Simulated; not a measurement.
# BiAs (model cell, started as wurtzite): phonon inputs changed

Aim: a phonon run on BiAs (model cell, started as wurtzite) at the usual settings, then tests of other inputs against it.

Program: an electronic-structure code. Level of theory: DFT PBEsol, scalar-relativistic, plane waves, PAW. Results are calculated unless marked as measured.

The structure was built from a prototype and need not be the compound's stable phase.

### Step 1. Starting point

It takes space group P6_3mc (No. 186, hexagonal). The conventional cell has a = 4.979 Å, b = 4.979 Å, c = 6.260 Å, α = 90.00°, β = 90.00°, γ = 120.00°. Bi has 4 As at 2.78 to 2.90 Å nearest. Nearest to As lie 4 Bi at 2.78 to 2.90 Å. Farther neighbours are not listed.

### Step 2. Zone-centre response

The cell comes from relaxations at this level that are not shown. The zone centre comes first: it holds the modes that light can see, as far as symmetry allows. No field response is asked, since the mesh shows no gap.

Contents of input.yaml:

```yaml
crystal:
  lattice:
    - [4.9789832284, 0.0, 0.0]
    - [-2.4894916142, 4.3119259608, 0.0]
    - [0.0, 0.0, 6.2598166606]
  atoms:
    - { symbol: Bi, position: [0.3333333333, 0.6666666667, -0.0342388637] }
    - { symbol: Bi, position: [0.6666666667, 0.3333333333, 0.4657611363] }
    - { symbol: As, position: [0.3333333333, 0.6666666667, 0.4092388637] }
    - { symbol: As, position: [0.6666666667, 0.3333333333, 0.9092388637] }
kpoints:
  mp_grid: { grid: [10, 10, 6] }
hamiltonian:
  xc: pbesol
scf:
  occupations: { method: methfessel_paxton, width: 0.15 }
output:
  eigenvalues: true
phonons:
  method: dfpt
```

On the command line:

```
$ dft run input.yaml --threads 4 --pin off --max-ram 7168MiB --backend cpu --events-out ev --progress --plain --runs-dir out
```

Numbers of over 12 decimals in the logs are rounded to 6 here.

The log of the run:

```text
Engine: dft, aarch64-unknown-linux-gnu
Pseudopotentials: kind: paw
Pseudopotential: Bi, paw, valence charge 15, recommended cutoff 420 eV (normal), Bi.paw
Pseudopotential: As, paw, valence charge 15, recommended cutoff 420 eV (normal), As.paw
Functional definition: PBEsol
  exchange = pbesol_x
  correlation = pbesol_c
Crystal: 4 atoms, lattice volume = 134.392 Å³
Basis set: ecut = 420 eV, 2667 PW (Γ), exchange–correlation on 72×72×96 points (8 copies of the dense FFT grid, shifted against one another)
Bands: 36, of which v1, the nominal top of the filled ones, is band 30 counted from 1 (29 counted from 0)
Symmetry: 12 space group operations
k-points: 172 of 600 (irreducible under 2 space group operations, time reversal used)
Non-local potential: Bi, projectors of the file, l = 0: 2, l = 1: 2, l = 2: 2, l = 3: 2
Non-local potential: As, projectors of the file, l = 0: 2, l = 1: 2, l = 2: 3, l = 3: 1
PAW form: soft (Blöchl's): semilocal exchange-correlation on the pseudo side does not see the compensation charge
PAW frozen core: Bi, regenerated for the run's functional, and the local potential with it (the file was generated under x = pbe(κ = 0.804, μ = 0.219515), c = pbe(β = 0.066725))
PAW frozen core: As, regenerated for the run's functional, and the local potential with it (the file was generated under x = pbe(κ = 0.804, μ = 0.219515), c = pbe(β = 0.066725))
PAW one-centre angular grid: Bi, 590 points (default); XC on 64 Gauss nodes
PAW one-centre angular grid: As, 590 points (default); XC on 64 Gauss nodes
Initial density: superposition of atomic densities (neutral atoms: chi_scale 0, normalization atom), corrected by the library's trained network
Initial wavefunctions: pseudopotential atomic-orbital guess
Functional: x = pbesol(κ = 0.804, μ = 0.123457), c = pbesol(β = 0.046)
SCF iter   1: F=—  HF=-34109.509015 eV  |F-HF|=—  |Δ(HF+E_count)|=         —  Δρ=1.86e-3  dr2=4.72e-3  ethr=1.77e-3  ⟨swp⟩=6.3  Hψ=24914  notcnv=0
preconditioner: auto → Resta (q_TF=auto, 2.385 Å⁻¹)  ε∞=3.9  [insulator: Δε(μ)=0.112 eV  Ē_g=8.346 eV  σ=0.150 eV  W_gap=0.50  n_scr=22 (ndim 8)  ℏωp=14.3 eV  f_vac=0.127  D(μ)=0.57/eV (n_scr^D=0)  ε∞_Penn≈3.9]
SCF iter   2: F=—  HF=-34109.506929 eV  |F-HF|=—  |Δ(HF+E_count)|=   2.09e-3  S|Δr|=    0.00e0  Δρ=1.11e-3  dr2=1.44e-3  ethr=7.86e-6  ⟨swp⟩=2.0  Hψ=11109  notcnv=0
preconditioner: auto → Kerker (q_TF=auto, 2.385 Å⁻¹)  [metal: Δε(μ)=0.111 eV  Ē_g=8.347 eV  σ=0.150 eV  W_gap=0.49  n_scr=22 (ndim 8)  ℏωp=14.3 eV  f_vac=0.129  D(μ)=0.54/eV (n_scr^D=0)]
SCF iter   3: F=—  HF=-34109.507134 eV  |F-HF|=—  |Δ(HF+E_count)|=   2.05e-4  S|Δr|=    0.00e0  Δρ=3.17e-4  dr2=2.74e-4  ethr=2.40e-6  ⟨swp⟩=2.0  Hψ=9358  notcnv=0
SCF iter   4: F=—  HF=-34109.507164 eV  |F-HF|=—  |Δ(HF+E_count)|=   3.00e-5  S|Δr|=    0.00e0  Δρ=1.50e-4  dr2=9.03e-5  ethr=4.57e-7  ⟨swp⟩=2.0  Hψ=6969  notcnv=0
SCF iter   5: F=—  HF=-34109.507179 eV  |F-HF|=—  |Δ(HF+E_count)|=   1.47e-5  S|Δr|=    0.00e0  Δρ=6.47e-5  dr2=1.40e-5  ethr=1.51e-7  ⟨swp⟩=2.0  Hψ=7757  notcnv=0
SCF iter   6: F=—  HF=-34109.507193 eV  |F-HF|=—  |Δ(HF+E_count)|=   1.43e-5  S|Δr|=    0.00e0  Δρ=3.97e-5  dr2=4.04e-6  ethr=2.34e-8  ⟨swp⟩=2.0  Hψ=11245  notcnv=0
SCF iter   7: F=—  HF=-34109.507195 eV  |F-HF|=—  |Δ(HF+E_count)|=   1.73e-6  S|Δr|=    0.00e0  Δρ=1.49e-5  dr2=4.70e-7  ethr=6.74e-9  ⟨swp⟩=2.0  Hψ=11245  notcnv=0
SCF iter   8: F=—  HF=-34109.507197 eV  |F-HF|=—  |Δ(HF+E_count)|=   1.56e-6  S|Δr|=    0.00e0  Δρ=4.03e-6  dr2=2.62e-8  ethr=7.83e-10  ⟨swp⟩=2.0  Hψ=7841  notcnv=0
SCF iter   9: F=—  HF=-34109.507197 eV  |F-HF|=—  |Δ(HF+E_count)|=   5.21e-8  S|Δr|=    0.00e0  Δρ=9.52e-7  dr2=1.17e-9  ethr=4.36e-11  ⟨swp⟩=2.0  Hψ=11273  notcnv=0
SCF iter  10: F=—  HF=-34109.507197 eV  |F-HF|=—  |Δ(HF+E_count)|=  9.46e-11  S|Δr|=    0.00e0  Δρ=2.08e-7  dr2=7.23e-11  ethr=1.94e-12  ⟨swp⟩=2.0  Hψ=11245  notcnv=0
SCF iter  11: F=-34109.507197 eV  HF=-34109.507197 eV  |F-HF|=2.91e-11  |Δ(HF+E_count)|=  5.09e-11  S|Δr|=    0.00e0  Δρ=6.89e-8  dr2=8.55e-12  ethr=1.00e-12  ⟨swp⟩=9.8  Hψ=33181  notcnv=0
SCF 1 converged in 11 iterations: F = -34109.507197 eV  dr2 = 8.55e-12
  greatest PAW one-centre occupation: 0.999 electrons in one spin orbital (limit 2), on the As atom at site 3 (counted from 0), in its partial waves of l = 2
DFPT response loops at Γ: preconditioner auto → Kerker (q_TF=auto, 2.385 Å⁻¹) (partly filled bands, converged f_vac=0.134); β = 1.00, the filter's whole step (`scf.mixing.beta` (0.50) is not read by the response loops under this deck's `scf.mixing.preconditioner`; to damp them name `kerker` or `kerker_dos`, under which they read `scf.mixing.beta`, and type it under 1.00, their step now; both keys bind the ground state too); Broyden in place of MSR1
SCF converged after 11 iterations
Stability not checked: this state was not tested for a lower state beside it, because cold or Methfessel-Paxton smearing, or corrected tetrahedra, fill the levels in a way that the test cannot read (fill_not_monotonic; see scf.lower_state_search)
Free energy (F): -34109.507197 eV
Harris-Foulkes:  -34109.507197 eV  (|F-HF|=2.91e-11)
Internal energy: -34109.509686 eV  (E = F + TS)
E sigma→0 (E₀):  -34109.507819 eV
Entropy (-TS):   0.002490 eV (0.622 meV/atom)
Fermi energy:    8.054936 eV
Step filling:    the computed levels leave a gap of 0.0073 eV = 0.0 smearing widths at the electron count; against every level under it full and every level over it empty, smearing changes F+E_penalty+E_count by +0.494 meV and its σ→0 estimate by -0.128 meV
--- Per-component energies (eV) ---
  E_band       = -819.152337
  E_kinetic    = 809.596588
  E_local      = -7639.069622  (includes V_loc(G=0)·N_el)
  E_nonlocal   = -213.103671
  E_hartree    = 3389.173404
  E_xc         = -457.477625
  E_vxc        = -445.878387  (∫ρ·V_xc dr)
  E_paw        = -24602.772208  (= ΣΔE_a)
  E_vpaw       = -109.043195  (= ΣTr[D̂ρ^β])
  E_aug_tail   = -0.000900  (compensation charges beyond the density's cutoff)
  E_ewald      = -5397.968014
  E_core_change = 2.112362  (= ΣΔE_core)
  E_smearing   = 0.002490  (= −TS)
  E_closure    = -0.000000  (closes the sum)
  Σ components = -34109.507197   (vs F -34109.507197, Δ=0.00e0)
--- Band table (eV; the first three rows and the last of 172) ---
  k-point 0: bands = [... 26 lower, 4.3460, 6.1177, 6.1177, 6.1356, 8.1134, 8.1134, 10.2910, 10.2910, ... 2 higher]
  k-point 1: bands = [... 26 lower, 4.4340, 5.9443, 5.9443, 6.5137, 8.2299, 8.2299, 9.9671, 10.0619, ... 2 higher]
  k-point 2: bands = [... 26 lower, 4.6884, 5.5368, 5.5368, 6.9191, 8.5431, 8.5431, 8.8908, 9.5505, ... 2 higher]
  k-point 171: bands = [... 26 lower, 4.8188, 4.9172, 6.5154, 7.7426, 8.7579, 10.0637, 10.5147, 10.8283, ... 2 higher]
--- Phonons (Γ-DFPT): 4 representative perturbations + reference, on 172 of 600 k-points (Σ response iterations 12) ---
  k mesh reduced under 2 symmetry operations, with k and −k counted as one. Each operation leaves every solved perturbation unchanged. A smaller set is not used because it would not reduce the number of displacements times k-points to solve
  ASR residual: 8.327e-5 → 0.000e0 eV/Å²; symmetrization residual: 2.279e-5 eV/Å²
  ASR residual per site (eV/Å²): 8.33e-5 8.33e-5 2.32e-5 2.32e-5
  Γ frequencies (cm⁻¹): 0.00 0.00 0.00 20.49 20.49 73.41 134.34 134.34 145.60 156.64 156.64 172.65
  non-analytic LO–TO correction: not included (Born effective charges unavailable; polar crystals: no LO–TO splitting at Γ)
```

The job ended after 2.1 min (4 threads of Arm Neoverse V2, shared host; peak memory 2.8 GiB).

Reading the cycles: dr2 is the Hartree energy of the density residual (eV), the measure of convergence; HF is the Harris–Foulkes estimate of the energy, which meets the free energy F at convergence.

This step gave:

```
volume per atom                                         : 33.60 Å³
gap on the k-mesh                                       : 0 eV
sum-rule residual before enforcement                    : 8.33e-5 eV/Å²
point group                                             : 6mm
highest optical mode at the zone centre (no LO-TO term) : 172.7 cm⁻¹
lowest optical zone-centre mode                         : 20.49 cm⁻¹
```

Patterns of degenerate modes are one choice out of their space. Modes at Γ, with each element's share of the kinetic energy:

| mode | frequency (cm⁻¹) | symmetry | Bi % | As % |
| --- | --- | --- | --- | --- |
| 1 | 0.0 | acoustic | 74 | 26 |
| 2 | 0.0 | acoustic | 74 | 26 |
| 3 | 0.0 | acoustic | 74 | 26 |
| 4 | 20.5 | E2 | 73 | 27 |
| 5 | 20.5 | E2 | 73 | 27 |
| 6 | 73.4 | B1 | 82 | 18 |
| 7 | 134.3 | E2 | 27 | 73 |
| 8 | 134.3 | E2 | 27 | 73 |
| 9 | 145.6 | A1 | 26 | 74 |
| 10 | 156.6 | E1 | 26 | 74 |
| 11 | 156.6 | E1 | 26 | 74 |
| 12 | 172.7 | B1 | 18 | 82 |

Displacements in mode 4 (20.5 cm⁻¹), the largest set to 1:
```
Bi1 -0.98 -0.22  0.00
Bi2  0.98  0.22  0.00
As3  1.00  0.22  0.00
As4 -1.00 -0.22  0.00
```

Displacements in mode 9 (145.6 cm⁻¹), the largest set to 1:
```
Bi1  0.00  0.00 -0.36
Bi2  0.00  0.00 -0.36
As3  0.00  0.00  1.00
As4  0.00  0.00  1.00
```

Before it was imposed, the acoustic sum rule was missed by 8.3e-5 eV/Å². Small misses are needed for a sound result but don't prove that mesh and cutoff are converged. The lowest optical mode is real, 20.5 cm⁻¹.

### Step 3. The dispersion

The mesh has a single point along some directions, so zone-edge points there are not solved. Linear response on a 2×2×1 q mesh gives force constants as far as a supercell of that size would.

input.yaml, as its differences from that of step 2:

```diff
@@ -20 +20,9 @@
   method: dfpt
+  qmesh: [2, 2, 1]
+  temperatures: { t_max: 1000, t_step: 50 }
+  qpath:
+    path:
+      - [[0.0, 0.0, 0.0], [0.5, 0.0, 0.0], [0.33333333, 0.33333333, 0.0], [0.0, 0.0, 0.0], [0.0, 0.0, 0.5], [0.5, 0.0, 0.5], [0.33333333, 0.33333333, 0.5], [0.0, 0.0, 0.5]]
+      - [[0.5, 0.0, 0.5], [0.5, 0.0, 0.0]]
+      - [[0.33333333, 0.33333333, 0.5], [0.33333333, 0.33333333, 0.0]]
+    npoints: 10
```

The log of the run:

```text
[...]
Crystal: 4 atoms, lattice volume = 134.392 Å³
Basis set: ecut = 420 eV, 2667 PW (Γ), exchange–correlation on 72×72×96 points (8 copies of the dense FFT grid, shifted against one another)
Bands: 36, of which v1, the nominal top of the filled ones, is band 30 counted from 1 (29 counted from 0)
Symmetry: 12 space group operations
k-points: 56 of 600 (time reversal used)
[...]
SCF iter   1: F=—  HF=-34109.509075 eV  |F-HF|=—  |Δ(HF+E_count)|=         —  Δρ=1.85e-3  dr2=4.71e-3  ethr=1.77e-3  ⟨swp⟩=6.4  Hψ=8121  notcnv=0
[...]
SCF iter  11: F=-34109.507197 eV  HF=-34109.507197 eV  |F-HF|=7.28e-12  |Δ(HF+E_count)|=  5.09e-11  S|Δr|=    0.00e0  Δρ=6.95e-8  dr2=8.67e-12  ethr=1.00e-12  ⟨swp⟩=8.5  Hψ=10904  notcnv=0
SCF 1 converged in 11 iterations: F = -34109.507197 eV  dr2 = 8.67e-12
[...]
NSCF: frozen V_eff on 56 k-points
[...]
DFPT response loops at q = (0, 0, 0) (fractional): preconditioner auto → Kerker (q_TF=auto, 2.385 Å⁻¹) (partly filled bands, converged f_vac=0.134); β = 1.00, the filter's whole step (`scf.mixing.beta` (0.50) is not read by the response loops under this deck's `scf.mixing.preconditioner`; to damp them name `kerker` or `kerker_dos`, under which they read `scf.mixing.beta`, and type it under 1.00, their step now; both keys bind the ground state too); Broyden in place of MSR1
[...]
SCF converged after 11 iterations
[...]
Free energy (F): -34109.507197 eV
[...]
Internal energy: -34109.509686 eV  (E = F + TS)
E sigma→0 (E₀):  -34109.507819 eV
Entropy (-TS):   0.002490 eV (0.622 meV/atom)
Fermi energy:    8.054936 eV
[...]
--- Band table (eV; the first three rows and the last of 56) ---
  k-point 0: bands = [... 26 lower, 4.3460, 6.1177, 6.1177, 6.1356, 8.1134, 8.1134, 10.2910, 10.2910, ... 2 higher]
  k-point 1: bands = [... 26 lower, 4.4340, 5.9443, 5.9443, 6.5137, 8.2299, 8.2299, 9.9671, 10.0619, ... 2 higher]
  k-point 2: bands = [... 26 lower, 4.6884, 5.5368, 5.5368, 6.9191, 8.5431, 8.5431, 8.8908, 9.5505, ... 2 higher]
  k-point 55: bands = [... 26 lower, 6.1516, 6.1516, 7.4827, 7.4827, 8.5041, 8.5041, 9.2865, 9.2865, ... 2 higher]
--- Phonons (Γ-DFPT): 4 representative perturbations + reference (Σ response iterations 12) ---
  ASR residual: 7.997e-5 → 0.000e0 eV/Å²; symmetrization residual: 2.347e-5 eV/Å²
  ASR residual per site (eV/Å²): 8.00e-5 8.00e-5 2.27e-5 2.27e-5
[...]
--- Phonons (arbitrary-q DFPT): 2 irreducible q on the 2×2×1 mesh ---
  q = [0.0000, 0.0000, 0.0000] (star 1, of the zone-centre solve; hermiticity 7.94e-6, symmetrization 9.89e-13): -0.00 -0.00 0.00 20.49 20.49 73.41 134.35 134.35 145.60 156.64 156.64 172.65
  q = [0.0000, -0.5000, 0.0000] (star 3, 6 solved perturbations on 172 of 600 k-point pairs; hermiticity 1.16e-5, symmetrization 6.80e-13): -7.03 35.20 41.49 59.21 84.84 85.31 105.45 109.54 129.78 137.29 157.81 162.90
  sum rule: each row above includes the acoustic sum rule's correction from the zone centre's row sums; it moved no ω² by more than (0.32 cm⁻¹)²
  mesh force constants: q→R imaginary residual 8.23e-18; ASR residual 7.997e-5 → 0.000e0 eV/Å²; symmetrization residual 4.060e-15 eV/Å²
  interpolated dispersion: 93 rows × 12 modes
  density of states and harmonic sums: on the 14×14×10 q-mesh, interpolated from the force constants of a 2×2×1 supercell (no non-analytic term)
  largest difference from the sums on the solved wave vectors: F 4.15e-1 eV, S 5.39e-4 and C_V 1.24e-4 eV/K
  zero-point energy: 0.069612 eV/cell   skipped modes (ω ≤ 0): 17, of them read as no rigid motion or as one in doubt: 14 (5.969e-2 modes/cell left out, lowest -7.07 cm⁻¹)   left out of the sums: 5.10e-3 of the cell's modes: C_V's classical limit lies that fraction below 3 k_B per atom; for a crystal, a wire or a layer, F and S can be off by more, and a phonons.interpolated_qmesh denser along its periods is the remedy for the sampling
```

Wall time 3.9 min (4 threads); peak memory 2.3 GiB; 15 min of CPU time.

This step gave:

```yaml
sum_rule_residual_before_enforcement: 8.00e-5 eV/Å²
lowest_mode_on_the_q_mesh_acoustic_modes_at_gamma_apart: -7.03 cm⁻¹
highest_frequency_at_a_solved_wavevector_no_lo_to_term_at_gamma: 172.7 cm⁻¹
```

Frequencies (cm⁻¹) solved at each irreducible wavevector; negative means imaginary. Frequencies by wavevector, by row:

| q in reciprocal lattice units | star | mode 1 | mode 2 | mode 3 | mode 4 | mode 10 | mode 11 | mode 12 |
| --- | --- | --- | --- | --- | --- | --- | --- | --- |
| 0 0 0 | 1 | 0 | 0 | 0 | 20.5 | 156.6 | 156.6 | 172.7 |
| 0 -0.5 0 | 3 | -7 | 35.2 | 41.5 | 59.2 | 137.3 | 157.8 | 162.9 |

Symmetry leaves 2 wavevectors to solve. The lowest mode among them, the acoustic zeros apart, lies at q = (0, -0.5, 0) and is slightly imaginary, 7.0i cm⁻¹, too near zero to call.

### Step 4. Test: a key typed from memory

The change under test: a key typed from memory. Against the base run the input also has no q mesh and a cap on SCF iterations.

input.yaml, the sections that differ from step 3:

```yaml
scf:
  occupations: { method: methfessel_paxton, width: 0.15 }
  max_iter: 50
phonons:
  method: dfpt
  nq: [2, 2, 2]
# crystal, kpoints, hamiltonian, output: as in step 3
```

The log of the run:

```text
Error: YAML parse error: error: line 22 column 3: unknown field `nq`, expected one of method, supercell, amplitude, qpath, qmesh, interpolated_qmesh, qpoints, eigenvectors, temperatures, dr2_threshold, exx_dynamical_matrix_threshold, symmetry_images, mixed_precision, dielectric, raman, dynamical_quadrupoles, non_analytic_term, field_mesh, carrier_screening, isolated, response_accuracy, lo_to_directions, rigid_motions [...]
  --> <input>:22:3
   |
20 | phonons:
21 |   method: dfpt
22 |   nq: [2, 2, 2]
   |   ^ unknown field `nq`, expected one of method, supercell, amplitude, qpath, qmesh, interpolated_qmesh, qpoints, eigenvectors, temperatures, dr2_threshold, exx_dynamical_matrix_threshold, symmetry_images, mixed_precision, dielectric, raman, dynamical_quadrupoles, non_analytic_term, field_mesh, carrier_screening, isolated, response_accuracy, lo_to_directions, rigid_motions, displaced_sites, displacement_patterns, masses, electron_phonon_deformation_potentials, third_order, lattice_thermal_conductivity, electrical_resistivity, superconductivity, electron_phonon_force_constants, electron_occupations, carrier_mobility, self_consistent, thermal_expansion, commensurate_couplings
```

It took 0.01 s on 4 threads; peak memory 0.12 GiB.

The input was rejected at the start.

The program's message: “Error: YAML parse error: error: line 22 column 3: unknown field `nq`, expected one of method, supercell, amplitude, qpath, qmesh, interpolated_qmesh, qpoints, eigenvectors, temperatures, dr2_threshold …”

A key was misspelt on purpose.

(Continued in part 2 of 2.)

[Logs are printed without paths, hosts, clocks, repeated set-up lines and the standing remarks that a program may print on its own settings, such as how far it seeks lower states.]

[Hosts, paths, dates, database ids (printed as entryN), source tags and the programs' standing remarks are cut or masked in the printed files.]
